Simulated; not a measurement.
# Calculated records

A hypothetical structure for Hf3Mo. The structure is cubic, space group Pm-3m (No. 221). Conventional cell: a = 4.332 Å, b = 4.332 Å, c = 4.332 Å, α = 90.00°, β = 90.00°, γ = 90.00°. Nearest to Hf lie 8 Hf at 3.06 Å and 4 Mo at 3.06 Å. Mo has 12 Hf at 3.06 Å nearest. Farther neighbours are not listed. The calculation used DFT, r2SCAN, plane-wave PAW, files of the set soft_1, scalar-relativistic, no spin, cell and ions relaxed at zero pressure; PAW set soft_1, with cutoff 500 eV, 6×6×6 k-mesh, Fermi-Dirac occupations, smearing width 0.05 eV, PAW set soft 1. The space group, relaxed is Pm-3m. The conventional cell is a = 4.332, b = 4.332, c = 4.332 Å; α = 90.0°, β = 90.0°, γ = 90.0° and the volume per atom is 20.32 Å³ (guess 18.43). It took 1 run, 18 s in all on 4 threads of Arm Neoverse V1, shared host (the runs of this entry). Hf3Mo relaxes to Pm-3m with a = 4.332, b = 4.332 and c = 4.332 Å. The guessed volume was 9 % too small. Spin-orbit coupling is left out, which can matter for elements this heavy. The runs have no spin, and magnetism wasn't tested.

```
Hf Mo
1.0
     4.33153    0.00000    0.00000
     0.00000    4.33153    0.00000
     0.00000    0.00000    4.33153
Hf Mo
3 1
Direct
  0.50000 0.50000 0.00000
  0.50000 0.00000 0.50000
  0.00000 0.50000 0.50000
  0.00000 0.00000 0.00000
```

[Logs are printed without paths, hosts, clocks, repeated set-up lines and the standing remarks that a program may print on its own settings, such as how far it seeks lower states.]

[Hosts, paths, dates, database ids (printed as entryN), source tags and the programs' standing remarks are cut or masked in the printed files.]
